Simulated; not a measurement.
# 1T-ZrSSe bilayer (AA) in a perpendicular field, part 2 of 2

Aim: how the 1T-ZrSSe bilayer (AA) screens a field along its normal, and what the field does to its bands. A positive field points along +c.

Plane-wave DFT, PBE-D3(BJ), built-in PAW.

So far. Step 2 (Relaxing the slab): The lattice constant a goes from 3.740 to 3.694 Å.

### 3. Atoms held, field 0, start network

A sawtooth potential applies the field, turning back in the middle of the vacuum. With the dipole correction the typed value is the field outside the slab. The induced dipole is small, so the SCF threshold is tight.

The cell differs from the one that the last finished run ended in (c 50.355 → 26.960 Å).

input.yaml reads:

```yaml
crystal:
  lattice:
    - [3.6937318482, 0.0, 0.0]
    - [-1.8468659241, 3.1988656153, 0.0]
    - [0.0, 0.0, 26.9603049005]
  atoms:
    - { symbol: Se, position: [0.6666666667, 0.3333333333, 0.3338241178] }
    - { symbol: Zr, position: [0.0, 0.0, 0.3950103219] }
    - { symbol: S, position: [0.3333333333, 0.6666666667, 0.4470450446] }
    - { symbol: Se, position: [0.6666666667, 0.3333333333, 0.5530091301] }
    - { symbol: Zr, position: [0.0, 0.0, 0.6140460995] }
    - { symbol: S, position: [0.3333333333, 0.6666666667, 0.6661758822] }
kpoints:
  mp_grid: { grid: [12, 12, 1] }
  band_path:
    path: [[0, 0, 0], [0.5, 0, 0], [0.33333333, 0.33333333, 0], [0, 0, 0]]
    npoints: 16
hamiltonian:
  xc: pbe
  dispersion: d3bj
scf:
  occupations: { method: fermi_dirac, width: 0.02585 }
  convergence: { dr2_threshold: 1.0e-10 }
efield:
  axis: 3
  dipole_correction: true
  ramp_position: 0.97
  ramp_width: 0.06
  amplitude: 0
output:
  dos: { projected: true, e_range: [-6, 5] }
  write_potential: true
  write_density: true
  volumetric_format: npy
  elf: true
```

Launch:

```console
$ dft run input.yaml --threads 2 --pin off --max-ram 3072MiB --backend cpu --events-out ev --progress --plain --runs-dir out
```

Numbers of over 12 decimals in the logs are rounded to 6 here.

What it wrote:

```text
[...]
Crystal: 6 atoms, lattice volume = 318.556 Å³
Basis set: ecut = 420 eV, 6271 PW (Γ)
Bands: 41, of which v1, the nominal top of the filled ones, is band 34 counted from 1 (33 counted from 0)
Symmetry: 6 space group operations
[...]
k-points: 19 of 144 (time reversal used)
[...]
SCF iter   1: F=—  HF=-21120.567314 eV  |F-HF|=—  |Δ(HF+E_count)|=         —  Δρ=1.27e-3  dr2=3.40e-2  ethr=1.77e-3  p=-0.000 e·Å  D=-9.37e-5 V/Å  ΔV_dip=0.00 eV  dr2_dipole=1.66e-3  V_vac-E_F(+/−)=5.39/5.39 eV  ⟨swp⟩=7.5  Hψ=3132  notcnv=0  defer=1
efield: sawtooth ramp at fractional position 0.9700 (set: `efield.ramp_position`, or a place that a band, a saddle search or an elastic batch's reference lends), width 0.0600; the density the first Hamiltonian is built on has a dipole p = -0.000 e·Å; the dipole correction subtracts the counter field D = -9.37e-5 V/Å, which shifts the + side's vacuum level by +0.00 eV against the − side's; the planar-averaged density in the ramp window peaks in size at 1.3e-5 e/Å³
[...]
SCF iter   2: F=—  HF=-21120.563590 eV  |F-HF|=—  |Δ(HF+E_count)|=   3.72e-3  Δρ=9.30e-4  dr2=1.22e-2  ethr=5.00e-5  p=0.010 e·Å  D=5.94e-3 V/Å  ΔV_dip=-0.16 eV  dr2_dipole=1.57e-3  V_vac-E_F(+/−)=5.40/5.56 eV  ⟨swp⟩=3.0  Hψ=1500  notcnv=0  defer=19
[...]
SCF iter  12: F=-21120.563296 eV  HF=-21120.563296 eV  |F-HF|=1.75e-10  |Δ(HF+E_count)|=  3.06e-10  Δρ=7.35e-8  dr2=7.83e-11  ethr=1.00e-12  p=0.002 e·Å  D=1.02e-3 V/Å  ΔV_dip=-0.03 eV  dr2_dipole=8.08e-12  V_vac-E_F(+/−)=5.49/5.52 eV  ⟨swp⟩=10.3  Hψ=1965  notcnv=0
SCF 1 converged in 12 iterations: F = -21120.563296 eV  dr2 = 7.83e-11
[...]
NSCF: frozen V_eff on 49 k-points
efield: sawtooth ramp at fractional position 0.9700 (kept from the solve that this one continues, or follows in the run), width 0.0600; the density the first Hamiltonian is built on has a dipole p = 0.002 e·Å; the dipole correction subtracts the counter field D = 1.02e-3 V/Å, which shifts the + side's vacuum level by -0.03 eV against the − side's; the planar-averaged density in the ramp window peaks in size at 9.5e-6 e/Å³
[...]
SCF converged after 12 iterations
Free energy (F): -21120.563296 eV
[...]
Internal energy: -21120.563295 eV  (E = F + TS)
E sigma→0 (E₀):  -21120.563295 eV
Entropy (-TS):   -0.000001 eV (-0.000 meV/atom)
Fermi energy:    0.801646 eV
Dipole field:    D = 0.001022 V/Å  (p = 0.001799 e·Å, saw-weighted, corrected)
Work function:   Φ+ = 5.4895 eV   Φ− = 5.5170 eV
Levels:          The Fermi level and band energies are counted from a zero that moves with the ramp; work functions are not
[...]
--- Band table (eV; the first three rows and the last of 19) ---
  k-point 0: bands = [... 30 lower, 0.4329, 0.4329, 0.5462, 0.5462, 1.7456, 1.7456, 1.7708, 1.7708, ... 3 higher]
  k-point 1: bands = [... 30 lower, -0.0518, 0.0959, 0.1890, 0.3134, 1.8152, 1.8460, 2.0193, 2.0480, ... 3 higher]
  k-point 2: bands = [... 30 lower, -0.4855, -0.2043, -0.0703, 0.0412, 1.7214, 1.7348, 2.5055, 2.5255, ... 3 higher]
  k-point 18: bands = [... 30 lower, -1.6185, -1.5833, -1.5122, -1.3201, 2.5310, 2.5581, 2.9070, 3.0715, ... 3 higher]
```

It took 53 s on 2 threads of Intel Xeon at 2.50GHz (Skylake/Cascade Lake), shared host; peak memory 0.79 GiB; 1.7 min of CPU time.

In the SCF lines HF is the Harris–Foulkes energy and dr2 the Hartree energy of the density residual, in eV; the loop may stop once dr2 is under the threshold and the program's other checks hold. Hψ counts applications of the Hamiltonian.

This step gave:

```yaml
dipole_along_the_normal: 0.001799 e·Å
gap_along_the_path: 0.5283 eV
smallest_direct_gap_along_the_path: 1.199 eV
step_between_the_vacuum_levels: -0.02754 eV
ionisation_energy_upper_face: 5.745 eV
electron_affinity_upper_face: 5.217 eV
ionisation_energy_lower_face: 5.772 eV
gap_the_smaller_of_path_and_mesh: 0.5283 eV
```

Running mean over a fixed 2.7 Å (it still follows the layers) of the planar mean; the ramp of the sawtooth is left out. The electron's electrostatic potential energy less the Fermi level by z:

z (Å), electron's electrostatic potential energy less the Fermi level (eV) and a bar from the least value:
```
      3.5       5.52 ##############################
      4.0       5.52 ##############################
      4.5       5.52 ##############################
      5.0       5.52 ##############################
      5.5       5.51 ##############################
      6.0       5.48 ##############################
      6.5       5.36 ##############################
      7.0       4.77 ############################
      7.5       3.47 ##########################
      8.0       1.89 ######################
      8.5       0.06 ##################
      9.0      -2.37 #############
      9.5      -5.50 ######
     10.0      -7.33 ##
     10.5      -8.13 #
     11.0      -8.42 
     11.5      -7.53 ##
     12.0      -4.61 ########
     12.5      -1.56 ###############
     13.0       0.08 ##################
     13.5       0.86 ####################
     14.0       0.82 ####################
     14.5      -0.52 #################
     15.0      -3.05 ############
     15.5      -6.05 #####
     16.0      -7.56 ##
     16.5      -8.25 
     17.0      -8.38 
     17.5      -7.05 ###
     18.0      -3.87 ##########
     18.5      -0.84 ################
     19.0       1.49 #####################
     19.5       3.57 ##########################
     20.0       4.98 #############################
     20.5       5.39 ##############################
     21.0       5.47 ##############################
     21.5       5.49 ##############################
     22.0       5.49 ##############################
     22.5       5.49 ##############################
     23.0       5.49 ##############################
     23.5       5.49 ##############################
```

The density of states has structure finer than the step of the table below, so its rows give means over 0.25 eV, whole bins alone (the curve runs from -6 to 2.27 eV). Peaks (eV: height): -4.370: 13.8, -3.960: 15.4, -3.520: 9.56, -3.270: 13.9, -3.050: 21.1, -2.610: 8.89, 2.130: 8.76.

The density of states by energy, zero at the Fermi level of the run, which the smearing sets inside the gap; means over each step:

| energy (eV) | density of states (states/eV a cell) |
| --- | --- |
| -5.25 | 0 |
| -5.00 | 0.554 |
| -4.75 | 3.07 |
| -4.50 | 5.37 |
| -4.25 | 4.19 |
| -4.00 | 7.25 |
| -3.75 | 5.37 |
| -3.50 | 5.76 |
| -3.25 | 6.40 |
| -3.00 | 12.9 |
| -2.75 | 6.58 |
| -2.50 | 5.00 |
| -2.25 | 3.32 |
| -2.00 | 5.40 |
| -1.75 | 5.94 |
| -1.50 | 7.06 |
| -1.25 | 5.32 |
| -1.00 | 2.93 |
| -0.75 | 1.98 |
| -0.50 | 0.657 |
| -0.25 | 0.0647 |
| 0.00 | 0 |
| 0.25 | 0.242 |
| 0.50 | 2.23 |
| 0.75 | 3.17 |
| 1.00 | 5.42 |
| 1.25 | 4.00 |
| 1.50 | 2.36 |
| 1.75 | 3.16 |
| 2.00 | 4.20 |

Projected DOS per atom over height of the atomic layer and energy from the Fermi level. Layers: Se Zr S Se Zr S from below.

Ten even steps from '0' (0.00 states/eV) to '9' (2.55 states/eV), each cell a mean:
```
160160
040040
050050
070070
030030
000000
000000
100000
201201
613613
713713
512512
422412
335447
469258
323225
436436
025323
123222
000000
000000
000000
```
Columns: height of the atomic layer (Å) from 9 to 18.0 (not evenly spaced); rows upwards: energy from the Fermi level (eV) from -5.96 to 2.23.

Electronic bands along the path, in eV, zero at the Fermi level of the run, which the smearing sets inside the gap:

| point | band 31 | band 32 | band 33 | band 34 | band 35 | band 36 | band 37 | band 38 |
| --- | --- | --- | --- | --- | --- | --- | --- | --- |
| Γ | -0.37 | -0.37 | -0.26 | -0.26 | 0.94 | 0.94 | 0.97 | 0.97 |
| halfway | -1.33 | -1.29 | -1.15 | -0.94 | 0.68 | 0.73 | 2.09 | 2.14 |
| M | -2.12 | -1.52 | -1.42 | -1.24 | 0.27 | 0.37 | 2.62 | 2.63 |
| halfway | -2.44 | -2.17 | -1.96 | -1.74 | 0.98 | 1.16 | 2.50 | 2.52 |
| K | -2.42 | -2.38 | -2.31 | -2.12 | 1.73 | 1.76 | 2.11 | 2.27 |
| halfway | -1.91 | -1.86 | -1.23 | -1.10 | 1.19 | 1.28 | 1.62 | 1.78 |
| Γ | -0.37 | -0.37 | -0.26 | -0.26 | 0.94 | 0.94 | 0.97 | 0.97 |

Electrostatic potential energy in the ca plane at fractional y = 0.000, with atoms of Zr within 0.2 Å of it. With pseudopotentials it is smooth inside the atoms' cores, unlike the true potential.

Ten even steps from '0' (-61 eV) to '9' (6 eV), each cell a mean:
```
99999999999999999851002689999999986100168999
99999999999999999874225899999999987522478999
99999999999999999987778899999999998877789999
99999999999999998999889999999999899988899999
99999999999999988899999989999998889999998999
99999999999999988999999999999999889999999999
99999999999999999988888999999999999888889999
99999999999999999886457899999999998654689999
99999999999999999862004789999999987300268999
99999999999999999840001689999999986100058999
```
Columns run along c (16.0 Å, from fractional 0.12 to 0.72 of the cell; values clipped at the 3rd and 97th percentile), rows up along a (3.7 Å). Atoms in or near the plane, at fractional coordinates: Zr at (0.40, 0.00), Zr at (0.61, 0.00).

ELF in the ca plane at fractional y = 0.000, with atoms of Zr within 0.2 Å of it. It is the smooth field of the valence electrons, not physical close to the nuclei.

Ten even steps from '0' (0.00) to '9' (0.79), each cell a mean:
```
00000000000000000001117958920000000111596794
00000000000000000123324899512210002342379972
00000000000000012467752233247641015776323323
00000000000000125789985212589962037898631248
00000000000000136899997424799972048999852369
00000000000000135899987323799972038999742268
00000000000000013678874212368851026888521136
00000000000000001245532576324420013554257642
00000000000000000012216999821100001221499993
00000000000000000001018826930000000000693495
```
Columns run along c (16.0 Å, from fractional 0.07 to 0.66 of the cell), rows up along a (3.7 Å). Atoms in or near the plane, at fractional coordinates: Zr at (0.40, 0.00), Zr at (0.61, 0.00).

Valence density in the ca plane at fractional y = 0.000, with atoms of Zr within 0.2 Å of it. It is the smooth field of the valence electrons, not physical close to the nuclei.

Values in e/Å³, 6 rows by 16 columns, each cell a mean:
```
0.0 0.0 0.0 0.0 0.0 0.0 0.0 0.1 2.4 2.2 0.1 0.0 0.0 0.2 2.7 1.9
0.0 0.0 0.0 0.0 0.0 0.0 0.1 0.2 0.5 0.5 0.2 0.1 0.1 0.2 0.5 0.4
0.0 0.0 0.0 0.0 0.0 0.0 0.2 0.4 0.2 0.2 0.3 0.1 0.2 0.4 0.2 0.2
0.0 0.0 0.0 0.0 0.0 0.0 0.1 0.3 0.2 0.2 0.3 0.1 0.2 0.3 0.2 0.2
0.0 0.0 0.0 0.0 0.0 0.0 0.1 0.2 0.9 0.9 0.1 0.0 0.1 0.2 1.0 0.7
0.0 0.0 0.0 0.0 0.0 0.0 0.0 0.1 2.7 2.6 0.1 0.0 0.0 0.2 3.0 2.3
```
Columns run along c (16.0 Å, from fractional 0.07 to 0.66 of the cell), rows up along a (3.7 Å). Atoms in or near the plane, at fractional coordinates: Zr at (0.40, 0.00), Zr at (0.61, 0.00).

The gap is 0.53 eV, with the valence edge 5.74 eV and the conduction edge 5.22 eV under the upper vacuum level.

### 4. Single point, field 0.1 V/Å

Edit input.yaml of step 3 so:

```diff
@@ -26,7 +26,6 @@
   dipole_correction: true
-  ramp_position: 0.97
-  ramp_width: 0.06
-  amplitude: 0
+  ramp_position: 0.9536
+  ramp_width: 0.0872
+  amplitude: 0.1
 output:
-  dos: { projected: true, e_range: [-6, 5] }
   write_potential: true
@@ -34,2 +33 @@
   volumetric_format: npy
-  elf: true
```

What it wrote:

```text
[...]
Crystal: 6 atoms, lattice volume = 318.556 Å³
Basis set: ecut = 420 eV, 6271 PW (Γ)
Bands: 41, of which v1, the nominal top of the filled ones, is band 34 counted from 1 (33 counted from 0)
Symmetry: 6 space group operations
[...]
k-points: 19 of 144 (time reversal used)
[...]
k-point 0: bands = [... 30 lower, 0.4301, 0.4301, 0.5454, 0.5454, 1.7229, 1.7229, 1.7952, 1.7952, ... 3 higher]
  k-point 1: bands = [... 30 lower, -0.0208, 0.0770, 0.1861, 0.3128, 1.7941, 1.8685, 1.9984, 2.0700, ... 3 higher]
  k-point 2: bands = [... 30 lower, -0.4887, -0.2065, -0.0721, 0.0411, 1.6932, 1.7653, 2.4823, 2.5493, ... 3 higher]
  k-point 18: bands = [... 30 lower, -1.6078, -1.6037, -1.5114, -1.3180, 2.5080, 2.5844, 2.9072, 3.0677, ... 3 higher]
[key lines of the parts left out:]
SCF converged after 15 iterations
Free energy (F): -21120.566770 eV
Fermi energy:    0.798186 eV
Dipole field:    D = 0.038459 V/Å  (p = 0.067705 e·Å, saw-weighted, corrected)
```

Wall time 60 s (2 threads); peak memory 0.69 GiB; 2 min of CPU time.

The dipole is 0.0677 e·Å, 0.0659 e·Å from its value without field, and the gap 0.523 eV.

### 5. Single point, field -0.1 V/Å

Edit input.yaml of step 4 so:

```diff
@@ -28,3 +28,3 @@
   ramp_width: 0.0872
-  amplitude: 0.1
+  amplitude: -0.1
 output:
```

What it wrote:

```text
[...]
Crystal: 6 atoms, lattice volume = 318.556 Å³
Basis set: ecut = 420 eV, 6271 PW (Γ)
Bands: 41, of which v1, the nominal top of the filled ones, is band 34 counted from 1 (33 counted from 0)
Symmetry: 6 space group operations
[...]
k-points: 19 of 144 (time reversal used)
[...]
k-point 0: bands = [... 30 lower, 0.4090, 0.4090, 0.5719, 0.5719, 1.7071, 1.7071, 1.8061, 1.8061, ... 3 higher]
  k-point 1: bands = [... 30 lower, -0.0781, 0.1205, 0.1669, 0.3372, 1.7788, 1.8795, 1.9815, 2.0830, ... 3 higher]
  k-point 2: bands = [... 30 lower, -0.4881, -0.2254, -0.0467, 0.0467, 1.6788, 1.7735, 2.4640, 2.5647, ... 3 higher]
  k-point 18: bands = [... 30 lower, -1.6233, -1.5960, -1.4772, -1.3132, 2.4936, 2.5907, 2.8877, 3.0929, ... 3 higher]
[key lines of the parts left out:]
SCF converged after 15 iterations
Free energy (F): -21120.566410 eV
Fermi energy:    0.802693 eV
Dipole field:    D = -0.036405 V/Å  (p = -0.064090 e·Å, saw-weighted, corrected)
```

Wall time 56 s (2 threads); peak memory 0.69 GiB.

The dipole is -0.0641 e·Å, -0.0659 e·Å from its value without field, and the gap 0.479 eV.

### 6. Single point, field 0.2 V/Å

Edit input.yaml of step 5 so:

```diff
@@ -28,3 +28,3 @@
   ramp_width: 0.0872
-  amplitude: -0.1
+  amplitude: 0.2
 output:
```

What it wrote:

```text
[...]
Crystal: 6 atoms, lattice volume = 318.556 Å³
Basis set: ecut = 420 eV, 6271 PW (Γ)
Bands: 41, of which v1, the nominal top of the filled ones, is band 34 counted from 1 (33 counted from 0)
Symmetry: 6 space group operations
[...]
k-points: 19 of 144 (time reversal used)
[...]
k-point 0: bands = [... 30 lower, 0.4021, 0.4021, 0.5688, 0.5688, 1.6830, 1.6830, 1.8358, 1.8358, ... 3 higher]
  k-point 1: bands = [... 30 lower, 0.0082, 0.0679, 0.1597, 0.3346, 1.7545, 1.9085, 1.9583, 2.1102, ... 3 higher]
  k-point 2: bands = [... 30 lower, -0.4973, -0.2315, -0.0524, 0.0463, 1.6527, 1.8071, 2.4411, 2.5901, ... 3 higher]
  k-point 18: bands = [... 30 lower, -1.6538, -1.5793, -1.4901, -1.3076, 2.4691, 2.6257, 2.8874, 3.0708, ... 3 higher]
[key lines of the parts left out:]
SCF converged after 14 iterations
Free energy (F): -21120.576837 eV
Fermi energy:    0.796120 eV
Dipole field:    D = 0.075918 V/Å  (p = 0.133650 e·Å, saw-weighted, corrected)
```

Run time: 56 s. Hardware: 2 threads; peak memory 0.7 GiB; 1.8 min of CPU time.

The dipole is 0.134 e·Å, 0.132 e·Å from its value without field, and the gap 0.472 eV.

### 7. Single point, field 0.3 V/Å

Edit input.yaml of step 6 so:

```diff
@@ -26,5 +26,5 @@
   dipole_correction: true
-  ramp_position: 0.9536
-  ramp_width: 0.0872
-  amplitude: 0.2
+  ramp_position: 0.951
+  ramp_width: 0.0925
+  amplitude: 0.3
 output:
```

What it wrote:

```text
[...]
Crystal: 6 atoms, lattice volume = 318.556 Å³
Basis set: ecut = 420 eV, 6271 PW (Γ)
Bands: 41, of which v1, the nominal top of the filled ones, is band 34 counted from 1 (33 counted from 0)
Symmetry: 6 space group operations
[...]
k-points: 19 of 144 (time reversal used)
[...]
k-point 0: bands = [... 30 lower, 0.3639, 0.3639, 0.6003, 0.6003, 1.6420, 1.6420, 1.8757, 1.8757, ... 3 higher]
  k-point 1: bands = [... 30 lower, 0.0251, 0.0764, 0.1228, 0.3651, 1.7134, 1.9170, 1.9482, 2.1498, ... 3 higher]
  k-point 2: bands = [... 30 lower, -0.5104, -0.2676, -0.0234, 0.0559, 1.6116, 1.8476, 2.3992, 2.6298, ... 3 higher]
  k-point 18: bands = [... 30 lower, -1.7047, -1.5479, -1.4654, -1.2907, 2.4289, 2.6664, 2.8555, 3.0434, ... 3 higher]
[key lines of the parts left out:]
SCF converged after 15 iterations
Free energy (F): -21120.593503 eV
Fermi energy:    0.794623 eV
Dipole field:    D = 0.113422 V/Å  (p = 0.199673 e·Å, saw-weighted, corrected)
```

Run time: 58 s. Hardware: 2 threads; peak memory 0.69 GiB.

The dipole is 0.200 e·Å, 0.198 e·Å from its value without field, and the gap 0.407 eV.

### 8. Response, atoms held

This step: plane-wave DFT, PBE-D3(BJ), built-in PAW; response to a field along the normal, atoms held.

The dipoles give the slope, and the difference of two potentials shows where the field is screened.

Numbers from this step:

- equivalent conductor thickness p/(ε₀AE): 10.09 Å
- distance between the outer atoms: 8.960 Å

The dipole of the cell by applied field:

| applied field (V/Å) | dipole of the cell (e·Å) |
| --- | --- |
| -0.100 | -0.0641 |
| 0.000 | 0.00180 |
| 0.100 | 0.0677 |
| 0.200 | 0.134 |
| 0.300 | 0.200 |

Local field over the applied field, running mean. From the potentials at -0.1 and 0.1 V/Å; running mean over 2.8 Å. Local field over applied field against z:

| z (Å) | local field over applied field |
| --- | --- |
| 4.5 | 0.999 |
| 5.0 | 0.995 |
| 5.5 | 0.987 |
| 6.0 | 0.962 |
| 6.5 | 0.903 |
| 7.0 | 0.790 |
| 7.5 | 0.638 |
| 8.0 | 0.474 |
| 8.5 | 0.311 |
| 9.0 | 0.175 |
| 9.5 | 0.0896 |
| 10.0 | 0.0527 |
| 10.5 | 0.0432 |
| 11.0 | 0.0525 |
| 11.5 | 0.0888 |
| 12.0 | 0.146 |
| 12.5 | 0.204 |
| 13.0 | 0.239 |
| 13.5 | 0.247 |
| 14.0 | 0.231 |
| 14.5 | 0.181 |
| 15.0 | 0.117 |
| 15.5 | 0.0693 |
| 16.0 | 0.0474 |
| 16.5 | 0.0467 |
| 17.0 | 0.0660 |
| 17.5 | 0.123 |
| 18.0 | 0.226 |
| 18.5 | 0.368 |
| 19.0 | 0.529 |
| 19.5 | 0.690 |
| 20.0 | 0.834 |
| 20.5 | 0.930 |
| 21.0 | 0.975 |
| 21.5 | 0.992 |
| 22.0 | 0.997 |
| 22.5 | 0.999 |

The induced electron density oscillates, so the rows of the table below give means over windows of 2.95 Å about each position, cut where the curve ends. Its maxima inside the range that stand out by 2 % of the span (Å: e/Å³ per V/Å): 8.0: 0.00370, 11.1: 3.8e-4, 14.0: 0.00218, 17.0: 4.6e-4. Its minima: 10.1: -8.6e-4, 12.8: -0.00227, 16.0: -7.7e-4, 18.8: -0.00379.

Electrons, planar mean, per unit field. The induced electron density by z; means over each step:

| z (Å) | induced electron density (e/Å³ per V/Å) |
| --- | --- |
| 5.55 | 1.9e-4 |
| 8.50 | 0.00166 |
| 11.45 | -5.7e-4 |
| 14.40 | 5.7e-4 |
| 17.35 | -8.0e-4 |
| 20.30 | -0.00104 |

The smaller of the gaps on the path and on the k-mesh, counted as 0 under 0.03 eV. Gap against applied field:

| applied field (V/Å) | gap (eV) |
| --- | --- |
| -0.100 | 0.478 |
| 0.000 | 0.528 |
| 0.100 | 0.523 |
| 0.200 | 0.472 |
| 0.300 | 0.406 |

By hand: between -0.1 and 0.1 V/Å the dipole changes by 0.1318 e·Å, a slope of 0.6590 e·Å²/V. A perfect conductor of thickness t has p = ε₀AEt, so t = 180.95 × 0.6590 / 11.816 = 10.09 Å (e/ε₀ = 180.95 V·Å, A in Å²).

The induced dipole is that of a conductor 10.09 Å thick.

### 9. What came out

```
gap without field                          : 0.528 eV
ionisation energy, upper face              : 5.74 eV
electron affinity, upper face              : 5.22 eV
step between the vacuum levels             : -0.0275 eV
equivalent conductor thickness, atoms held : 10.1 Å
```

The induced dipole equals that of a perfect conductor 10.09 Å thick, while the outer atoms lie 8.96 Å apart; an out-of-plane ε follows only once a thickness t is chosen, by 1 − 1/ε = 10.09 Å / t. The two faces differ: the vacuum level above lies 0.03 eV lower than the one below. The gap goes from 0.53 eV to 0.41 eV at 0.3 V/Å. Semilocal functionals give gaps that are too small, and excitons are not included. Spin-orbit coupling is left out.

[Logs are printed without paths, hosts, clocks, repeated set-up lines and the standing remarks that a program may print on its own settings, such as how far it seeks lower states.]

[Hosts, paths, dates, database ids (printed as entryN), source tags and the programs' standing remarks are cut or masked in the printed files.]

[Maps of the electrostatic potential energy from the program leave out the sawtooth potential of an applied field or a dipole correction, so their vacuum need not be flat; planar profiles and work functions include it.]

[The density of states shown here was stored with 400 of the rows of the run's finer table, so its peaks can read low, often by over a quarter, or be missed, and its means over a window can be off by a tenth or more.]
